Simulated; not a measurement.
**Ti2NF2 MXene monolayer in a perpendicular field**

Aim: how the Ti2NF2 MXene monolayer screens a field along its normal, and what the field does to its bands. A positive field points along +c.

Method: plane-wave DFT, PBE-D3(BJ), built-in PAW, in the first sound run; inputs show where later runs differ.

### 1. The structure

The cell holds 5 atoms: 2 F, 2 Ti and 1 N. Its edges and angles: a = 3.029 Å, b = 3.029 Å, c = 39.772 Å, α = 90.0°, β = 90.0°, γ = 120.0°. Vacuum lies along c.

### 2. Relaxation

The starting cell is a guess, so the in-plane lattice and the atoms are relaxed first, with the slab cut off from its images along the normal.

Contents of input.yaml:

```yaml
crystal:
  lattice:
    - [3.02874, 0.0, 0.0]
    - [-1.51437, 2.6229657815, 0.0]
    - [0.0, 0.0, 39.7723862702]
  atoms:
    - { symbol: F, position: [0.3333333333, 0.6666666667, 0.445032387] }
    - { symbol: Ti, position: [0.6666666667, 0.3333333333, 0.4699525167], spin: 1.0 }
    - { symbol: "N", position: [0.0, 0.0, 0.5] }
    - { symbol: Ti, position: [0.3333333333, 0.6666666667, 0.5300474833], spin: 1.0 }
    - { symbol: F, position: [0.6666666667, 0.3333333333, 0.554967613] }
  periodic: [true, true, false]
magnetization:
  spin_polarized: true
kpoints:
  mp_grid: { grid: [12, 12, 1] }
hamiltonian:
  xc: pbe
  dispersion: d3bj
scf:
  occupations: { method: fermi_dirac, width: 0.05 }
  convergence: { dr2_threshold: 1.0e-09 }
relax:
  f_tol: 0.004
  max_steps: 90
  cell: {}
output:
  write_potential: true
  write_density: true
  volumetric_format: npy
```

Launch:

```console
dft run input.yaml --threads 4 --pin off --max-ram 6144MiB --backend cpu --events-out ev --progress --plain --runs-dir out
```

Numbers of over 12 decimals in the logs are rounded to 6 here.

The program printed:

```text
Warning: relax.cell: scf.convergence.dr2_threshold = 1e-9 eV is looser than the 2.42053988211e-10 eV advised for a relaxation that steers and ends on the stress (1e-10 eV for each atom of the cell: 5, times the square of relax.cell.stress_2d_tol = 0.05 N/m over 14.4 Å (the atoms' height at the walk's start and 5 Å past either face), 3.479e-2 GPa, over a crystal's default 0.05). What an SCF threshold leaves in a stress goes as its square root, and in the free energy as the threshold itself, and one threshold admits the most on a small cell: [figures from the program's tests cut] Set scf.convergence.dr2_threshold to 2.42053988211e-10 eV or tighter. [rest of the remark cut]
Engine: dft, x86_64-unknown-linux-gnu
Pseudopotentials: kind: paw
Pseudopotential: F, paw, valence charge 7, recommended cutoff 420 eV (normal), F.paw
Pseudopotential: Ti, paw, valence charge 12, recommended cutoff 420 eV (normal), Ti.paw
Pseudopotential: N, paw, valence charge 5, recommended cutoff 420 eV (normal), N.paw
Functional definition: PBE
  parameter kappa = 0.804
  parameter beta = 0.066725
  exchange = pbe_x(kappa = kappa, mu = beta*pi^2/3)
  correlation = pbe_c(beta = beta)
Crystal: 5 atoms, lattice volume = 315.963 Å³
Basis set: ecut = 420 eV, 6073 PW (Γ), exchange–correlation on 48×48×540 points (8 copies of the dense FFT grid, shifted against one another)
Bands: 28, of which v1, the nominal top of the filled ones, is band 22 counted from 1 (21 counted from 0)
Symmetry: 12 space group operations
Space group: P-3m1 (ITA 164), of the structure as read, at distance tolerance 6.8e-5 Å
Magnetic group: BNS 164.85 (UNI 1315), of the structure as read, at distance tolerance 6.8e-5 Å
k-points: 19 of 144
Non-local potential: F, projectors of the file, l = 0: 2, l = 1: 2, l = 2: 1
Non-local potential: Ti, projectors of the file, l = 0: 3, l = 1: 2, l = 2: 3, l = 3: 1
Non-local potential: N, projectors of the file, l = 0: 2, l = 1: 2, l = 2: 1
PAW form: soft (Blöchl's): semilocal exchange-correlation on the pseudo side does not see the compensation charge
PAW one-centre angular grid: F, 110 points (default); XC on 64 Gauss nodes
PAW one-centre angular grid: Ti, 590 points (default); XC on 64 Gauss nodes
PAW one-centre angular grid: N, 110 points (default); XC on 64 Gauss nodes
Initial density: superposition of atomic densities (neutral atoms: chi_scale 0, normalization atom)
Starting moments: Σ|m| = 2 μB on 2 of 5 sites
Initial wavefunctions: pseudopotential atomic-orbital guess
Functional: x = pbe(κ = 0.804, μ = 0.219515), c = pbe(β = 0.066725)
SCF iter   1: F=—  HF=-7011.703161 eV  |F-HF|=—  |Δ(HF+E_count)|=         —  Δρ=3.55e-2 (↑3.55e-2 ↓2.93e-2)  dr2=1.81e1  dr2_m=3.08e-1  M=0.919 μB ∫|m|=0.978 μB  β_m=0.30  ethr=3.10e-3  ⟨swp⟩=14.4  Hψ=7513  notcnv=0
Mixer restart at iter 1: flushing history
preconditioner: auto → LDOS  [metal: Δε(μ)=0.054 eV  Ē_g=10.903 eV  σ=0.050 eV  W_gap=0.26  n_scr=24 (ndim 8)  ℏωp=10.0 eV  f_vac=0.804  D(μ)=1.77/eV (n_scr^D=12)]
spin=Collinear: LDOS preconditioning applied to the charge; magnetization (m = ρ↑ − ρ↓) channel mixes plain (no charge-response kernel on spin).
SCF iter   2: F=—  HF=-7008.016077 eV  |F-HF|=—  |Δ(HF+E_count)|=    3.69e0  Δρ=1.98e-2 (↑1.98e-2 ↓1.42e-2)  dr2=5.19e0  dr2_m=1.81e-1  M=0.805 μB ∫|m|=0.872 μB  β_m=0.46  ethr=3.10e-3  ⟨swp⟩=3.4  Hψ=2609  notcnv=0  defer=20
SCF iter   3: F=—  HF=-7006.778074 eV  |F-HF|=—  |Δ(HF+E_count)|=    1.24e0  Δρ=5.87e-3 (↑5.87e-3 ↓5.52e-3)  dr2=8.67e-2  dr2_m=4.87e-2  M=0.577 μB ∫|m|=0.638 μB  β_m=0.59  ethr=3.10e-3  ⟨swp⟩=5.0  Hψ=2938  notcnv=0  defer=20
SCF iter   4: F=—  HF=-7006.965749 eV  |F-HF|=—  |Δ(HF+E_count)|=         —  Δρ=6.41e-3 (↑6.41e-3 ↓4.58e-3)  dr2=3.98e-2  dr2_m=8.27e-2  M=0.118 μB ∫|m|=0.172 μB  β_m=0.59  ethr=2.02e-4  ⟨swp⟩=4.8  Hψ=2767  notcnv=0  defer=7
SCF iter   5: F=—  HF=-7006.949224 eV  |F-HF|=—  |Δ(HF+E_count)|=   1.65e-2  Δρ=2.46e-3 (↑2.46e-3 ↓2.02e-3)  dr2=1.85e-3  dr2_m=1.40e-2  M=0.059 μB ∫|m|=0.088 μB  β_m=0.79  ethr=9.24e-5  ⟨swp⟩=3.1  Hψ=2037  notcnv=0  defer=7
SCF iter   6: F=—  HF=-7006.951026 eV  |F-HF|=—  |Δ(HF+E_count)|=   1.80e-3  Δρ=6.64e-4 (↑2.90e-4 ↓6.64e-4)  dr2=2.31e-3  dr2_m=2.65e-4  M=0.011 μB ∫|m|=0.018 μB  β_m=0.73  ethr=4.29e-6  ⟨swp⟩=3.6  Hψ=2759  notcnv=0  defer=7
SCF iter   7: F=—  HF=-7006.950553 eV  |F-HF|=—  |Δ(HF+E_count)|=   4.73e-4  Δρ=1.72e-4 (↑1.27e-4 ↓1.72e-4)  dr2=2.82e-5  dr2_m=5.70e-5  M=0.005 μB ∫|m|=0.009 μB  β_m=0.82  ethr=4.29e-6  ⟨swp⟩=4.1  Hψ=2629  notcnv=0
SCF iter   8: F=—  HF=-7006.950650 eV  |F-HF|=—  |Δ(HF+E_count)|=   9.72e-5  Δρ=4.26e-5 (↑4.26e-5 ↓4.26e-5)  dr2=1.61e-5  dr2_m=9.81e-7  M=-0.000 μB ∫|m|=0.001 μB  β_m=0.77  ethr=6.56e-8  ⟨swp⟩=3.6  Hψ=2545  notcnv=0
SCF iter   9: F=—  HF=-7006.950652 eV  |F-HF|=—  |Δ(HF+E_count)|=   2.04e-6  Δρ=1.43e-5 (↑1.43e-5 ↓7.51e-6)  dr2=2.78e-7  dr2_m=2.95e-7  M=0.000 μB ∫|m|=0.001 μB  β_m=0.81  ethr=3.74e-8  ⟨swp⟩=3.6  Hψ=2380  notcnv=0
SCF iter  10: F=—  HF=-7006.950652 eV  |F-HF|=—  |Δ(HF+E_count)|=   1.49e-7  Δρ=3.38e-6 (↑2.81e-6 ↓3.38e-6)  dr2=1.39e-8  dr2_m=2.48e-8  M=-0.000 μB ∫|m|=0.000 μB  β_m=0.90  ethr=6.46e-10  ⟨swp⟩=3.4  Hψ=2473  notcnv=0
SCF iter  11: F=—  HF=-7006.950653 eV  |F-HF|=—  |Δ(HF+E_count)|=   2.59e-7  Δρ=5.27e-7 (↑4.71e-7 ↓5.27e-7)  dr2=1.61e-9  dr2_m=3.05e-10  M=-0.000 μB ∫|m|=0.000 μB  β_m=0.88  ethr=3.23e-11  ⟨swp⟩=3.8  Hψ=2430  notcnv=0
SCF iter  12: F=-7006.950653 eV  HF=-7006.950653 eV  |F-HF|=8.99e-10  |Δ(HF+E_count)|=   2.39e-8  Δρ=2.43e-7 (↑2.43e-7 ↓1.92e-7)  dr2=4.22e-10  dr2_m=1.60e-11  M=-0.000 μB ∫|m|=0.000 μB  ethr=2.33e-12  ⟨swp⟩=8.7  Hψ=8314  notcnv=0
WARN: the starting moments were not kept: the SCF closed with an absolute magnetisation of 4.9e-6 μB, where they sum to 2 μB in size (2 sites). That is at most 0.1 of that sum. Measured as dr2_m measures the in/out step, that magnetisation stands 4.9e-12 eV from none, at or under the dr2_threshold of 1.0e-9 eV: it is no larger than a step whose dr2_m would equal this threshold. The system may hold no moment; this SCF [...]
SCF 1 converged in 12 iterations: F = -7006.950653 eV  dr2 = 4.22e-10
  greatest PAW one-centre occupation: 0.999 electrons in one spin orbital (limit 2), on the Ti atom at site 3 (counted from 0), in its partial waves of l = 0
relax step   1: F+E_penalty+E_count = -7006.95065264 eV  Δ(F+E_penalty+E_count) = +0.000e0 eV  max|allowed force component| = 5.190e0 eV/Å  Δτ_max = 0.0000 Å  P = +6.874 N/m  Ω = 315.963 Å³  fix = [c, alpha, beta]  reactions: c +0.000 N/m  (12 SCF iters, accepted)
[...]
relax step   4: F+E_penalty+E_count = -7008.02883170 eV  Δ(F+E_penalty+E_count) = -1.429e-3 eV  max|allowed force component| = 6.263e-2 eV/Å  Δτ_max = 0.0096 Å  P = +0.261 N/m  Ω = 313.884 Å³  energy of the carried Pulay correction = +1.302e-3 eV  fix = [c, alpha, beta]  reactions: c +0.000 N/m  (9 SCF iters, accepted)
[...]
relax step   5: F+E_penalty+E_count = -7008.02864316 eV  Δ(F+E_penalty+E_count) = +1.885e-4 eV  max|allowed force component| = 2.753e-2 eV/Å  Δτ_max = 0.0066 Å  P = +0.034 N/m  Ω = 315.095 Å³  energy of the carried Pulay correction = +5.424e-4 eV  fix = [c, alpha, beta]  reactions: c +0.000 N/m  (8 SCF iters, accepted)
[...]
relax step   6: F+E_penalty+E_count = -7008.02852968 eV  Δ(F+E_penalty+E_count) = +1.135e-4 eV  max|allowed force component| = 9.740e-3 eV/Å  Δτ_max = 0.0019 Å  P = +0.002 N/m  Ω = 315.341 Å³  energy of the carried Pulay correction = +3.888e-4 eV  fix = [c, alpha, beta]  reactions: c +0.000 N/m  (7 SCF iters, accepted)
[...]
relax step   7: F+E_penalty+E_count = -7008.02849598 eV  Δ(F+E_penalty+E_count) = +3.370e-5 eV  max|allowed force component| = 4.698e-4 eV/Å  Δτ_max = 0.0010 Å  P = +0.001 N/m  Ω = 315.407 Å³  energy of the carried Pulay correction = +3.472e-4 eV  fix = [c, alpha, beta]  reactions: c +0.000 N/m  (6 SCF iters, accepted)
Initial wavefunctions: pseudopotential atomic-orbital guess (no wavefunctions were taken with the density)
iter 1 solved again at ethr=8.32e-8 eV; its pass at ethr=3.10e-3 eV (dr2=3.58e-5 eV) is discarded
SCF iter   1: F=—  HF=-7008.028023 eV  |F-HF|=—  |Δ(HF+E_count)|=         —  Δρ=4.43e-6 (↑4.43e-6 ↓4.43e-6)  dr2=3.74e-8  dr2_m=3.72e-11  M=-0.000 μB ∫|m|=0.000 μB  β_m=0.65  ethr=8.32e-8  ⟨swp⟩=8.1  Hψ=13344  notcnv=0
preconditioner: auto → LDOS  [metal: Δε(μ)=0.054 eV  Ē_g=8.515 eV  σ=0.050 eV  W_gap=0.25  n_scr=20 (ndim 8)  ℏωp=10.0 eV  f_vac=0.816  D(μ)=2.35/eV (n_scr^D=14)]
spin=Collinear: LDOS preconditioning applied to the charge; magnetization (m = ρ↑ − ρ↓) channel mixes plain (no charge-response kernel on spin).
SCF iter   2: F=—  HF=-7008.028062 eV  |F-HF|=—  |Δ(HF+E_count)|=   3.87e-5  Δρ=1.62e-6 (↑1.60e-6 ↓1.62e-6)  dr2=1.39e-8  dr2_m=1.64e-11  M=-0.000 μB ∫|m|=0.000 μB  β_m=0.48  ethr=8.69e-11  ⟨swp⟩=4.4  Hψ=3036  notcnv=0
SCF iter   3: F=—  HF=-7008.028062 eV  |F-HF|=—  |Δ(HF+E_count)|=   5.76e-9  Δρ=7.94e-7 (↑7.85e-7 ↓7.94e-7)  dr2=1.47e-9  dr2_m=9.81e-12  M=-0.000 μB ∫|m|=0.000 μB  β_m=0.62  ethr=3.23e-11  ⟨swp⟩=2.9  Hψ=1740  notcnv=0
SCF iter   4: F=-7008.028062 eV  HF=-7008.028062 eV  |F-HF|=3.58e-10  |Δ(HF+E_count)|=   3.17e-9  Δρ=1.12e-7 (↑1.05e-7 ↓1.12e-7)  dr2=3.86e-11  dr2_m=9.67e-13  M=-0.000 μB ∫|m|=0.000 μB  ethr=2.33e-12  ⟨swp⟩=12.5  Hψ=8876  notcnv=0
the starting moments were not kept: the SCF closed with an absolute magnetisation of 3.6e-6 μB, where they sum to 2 μB in size (2 sites). That is at most 0.1 of that sum. Measured as dr2_m measures the in/out step, that magnetisation stands 3.2e-12 eV from none, at or under the dr2_threshold of 1.0e-9 eV: it is no larger than a step whose dr2_m would equal this threshold.
SCF 8 converged in 4 iterations: F = -7008.028062 eV  dr2 = 3.86e-11
relax step   8: F+E_penalty+E_count = -7008.02806209 eV  Δ(F+E_penalty+E_count) = +4.339e-4 eV  max|allowed force component| = 4.169e-4 eV/Å  Δτ_max = 0.0000 Å  P = +0.018 N/m  Ω = 315.407 Å³  fix = [c, alpha, beta]  reactions: c +0.000 N/m  stress off target by 1.77e-2 N/m on what of the cell is left free  SCF on the basis re-selected at this cell (its energy is not comparable with the rows above)  (4 SCF iters)
basis re-selected at this cell: Δ(F+E_penalty+E_count) = +4.339e-4 eV, ΔP = +0.017 N/m vs the last step (what re-selecting the basis moved, of the pressure what is left beyond the Pulay correction that the steps carried, after the strain that the cell walked since its last selection, with what the two solves' SCF thresholds leave and, on support functions, any second-order correction that the steps lacked; it is no m [...]
WARN: The output density's exchange-correlation potential varies sharply where the density is thin. Do not read a vacuum level from v_tot or v_xc, or from such a field of the output density. On a cell that repeats whose density bears no net charge and no dipole along the vacuum's axis use v_es (v_loc + v_h of the components); under efield.dipole_correction with no amplitude use v_es + v_field, which holds any externa [...]
SCF converged after 4 iterations
Magnetization: -0.0000 μB (21.5000 up, 21.5000 down)
Absolute magnetization: 0.0000 μB (∫|ρ↑−ρ↓|, with the PAW one-centre terms)
Spin contamination: 0.0000 ħ² per cell (⟨S²⟩ above its minimum at these occupations)
Per-site moments (μB) at R_I (Å): [(-3.621350920200588e-8, 0.887410), (-1.0948767766532322e-6, 0.846957), (2.1903847960065396e-7, 0.846957), (-1.0948767766519351e-6, 0.846957), (-3.6213509243203384e-8, 0.887410)]
Free energy (F): -7008.028062 eV
Harris-Foulkes:  -7008.028062 eV  (|F-HF|=3.58e-10)
Internal energy: -7008.009643 eV  (E = F + TS)
E sigma→0 (E₀):  -7008.018852 eV
Entropy (-TS):   -0.018419 eV (-3.684 meV/atom)
Fermi energy:    -4.421083 eV
--- Per-component energies (eV) ---
  E_band       = -1091.853113
  E_kinetic    = 1096.123223
  E_local      = -173327.768261  (includes V_loc(G=0)·N_el)
  E_nonlocal   = 207.712451
  E_hartree    = 85977.171881
  E_xc         = -417.807733
  E_vxc        = -529.260096  (∫ρ·V_xc dr)
  E_paw        = -2623.672387  (= ΣΔE_a)
  E_vpaw       = -493.008535  (= ΣTr[D̂ρ^β])
  E_aug_tail   = 0.004398  (compensation charges beyond the density's cutoff)
  E_ewald      = 82081.341855
  E_disp       = -1.115070  (pairwise vdW)
  E_smearing   = -0.018419  (= −TS)
  E_closure    = -0.000000  (closes the sum)
  Σ components = -7008.028062   (vs F -7008.028062, Δ=0.00e0)
--- Forces (eV/Å), atoms counted from 1 ---
  atom   1  F      0.00000000    -0.00000000    -0.00023695
  atom   2  Ti    -0.00000000     0.00000000     0.00041687
  atom   3  N      0.00000000     0.00000000     0.00000000
  atom   4  Ti     0.00000000    -0.00000000    -0.00041687
  atom   5  F     -0.00000000     0.00000000     0.00023695
  max |Σ_I F_I| component: 2.78e-17 eV/Å
--- 2D stress c σ (N/m, compression-positive) ---
        0.017703      -0.000000      -0.000000
        0.000000       0.017703      -0.000000
       -0.000000      -0.000000       0.000000
  P = ½ c Tr σ = 0.0177 N/m
--- Band table (eV; the first three rows and the last of 38) ---
  k-point 0 ↑: bands = [... 18 lower, -9.3397, -9.3397, -5.0689, -5.0689, -4.4359, -3.1258, -3.1258, -3.0677, ... 2 higher]
  k-point 1 ↑: bands = [... 18 lower, -9.5458, -9.3997, -5.2068, -4.9503, -4.4230, -3.2544, -3.1269, -3.0761, ... 2 higher]
  k-point 2 ↑: bands = [... 18 lower, -9.6699, -9.5342, -5.5770, -4.6260, -4.3204, -3.3183, -3.1140, -3.0542, ... 2 higher]
  k-point 18 ↓: bands = [... 18 lower, -10.6088, -9.9110, -4.5130, -4.3470, -4.3470, -2.7218, -2.7218, -2.6986, ... 2 higher]
  the weakly bound empty levels are not read free of the cell's end (no_gap_told)
--- Relaxed structure (7 steps of the walk, 7 accepted, 1 SCFs on fresh bases) ---
  F+E_penalty+E_count = -7008.02806209 eV   max|allowed force component| = 4.169e-4 eV/Å   (the final SCF, on the basis selected at the relaxed cell)
  cell:  # Å, volume = 315.4070 Å³
    - [3.026074, 0, 0]
    - [-1.513037, 2.620657, 0]
    - [0, 0, 39.7723862702]
  atoms:
    - { symbol: F, position: [0.333333, 0.666667, 0.441319] }
    - { symbol: Ti, position: [0.666667, 0.333333, 0.472881] }
    - { symbol: N, position: [0, 0, 0.500000] }
    - { symbol: Ti, position: [0.333333, 0.666667, 0.527119] }
    - { symbol: F, position: [0.666667, 0.333333, 0.558681] }
```

Wall time 39 s (4 threads of Intel Xeon 6975P-C (Granite Rapids), shared host); peak memory 1 GiB.

The steps of the relaxation:

```csv
step,energy less that of the first step (eV),largest force component (eV/Å),volume (Å³)
1,0.0000,5.1903,315.96
2,-0.9767,1.1319,315.27
3,-1.0768,0.0590,311.26
4,-1.0782,0.0626,313.88
5,-1.0780,0.0275,315.09
6,-1.0779,0.0097,315.34
7,-1.0778,0.0005,315.41
8*,-1.0774,0.0004,315.41
```

Relaxation steps marked * repeat the geometry before them on a plane-wave basis chosen anew for their cell, so energy and pressure can jump there.

The run keeps the 12 symmetry operations that it works with, so distortions that break them were not tested.

```csv
cell as run,before,after,change
a (Å),3.029,3.026,-0.1 %
b (Å),3.029,3.026,-0.1 %
```

The atoms that moved most (Å, along periodic axes as changes of fractional coordinates times the final cell, across vacuum about the mean position):

```csv
atom,dx,dy,dz,length
F5,0.000,0.000,0.148,0.148
F1,0.000,0.000,-0.148,0.148
Ti2,0.000,0.000,0.116,0.116
Ti4,0.000,0.000,-0.116,0.116
```

The relaxed structure:

```xyz
5
Lattice="3.0261 0.0000 0.0000 -1.5130 2.6207 0.0000 0.0000 0.0000 39.7724" Properties=species:S:1:pos:R:3
F     0.0000    1.7471   17.5523
Ti    1.5130    0.8736   18.8076
N     0.0000    0.0000   19.8862
Ti    0.0000    1.7471   20.9648
F     1.5130    0.8736   22.2201
```

This step gave:

* energy at zero smearing: -7008.0189 eV

The lattice constant a goes from 3.029 to 3.026 Å.

[end of part 1 of 4]

[Logs are printed without paths, hosts, clocks, repeated set-up lines and the standing remarks that a program may print on its own settings, such as how far it seeks lower states.]

[Hosts, paths, dates, database ids (printed as entryN), source tags and the programs' standing remarks are cut or masked in the printed files.]

[Maps of the electrostatic potential energy from the program leave out the sawtooth potential of an applied field or a dipole correction, so their vacuum need not be flat; planar profiles and work functions include it.]
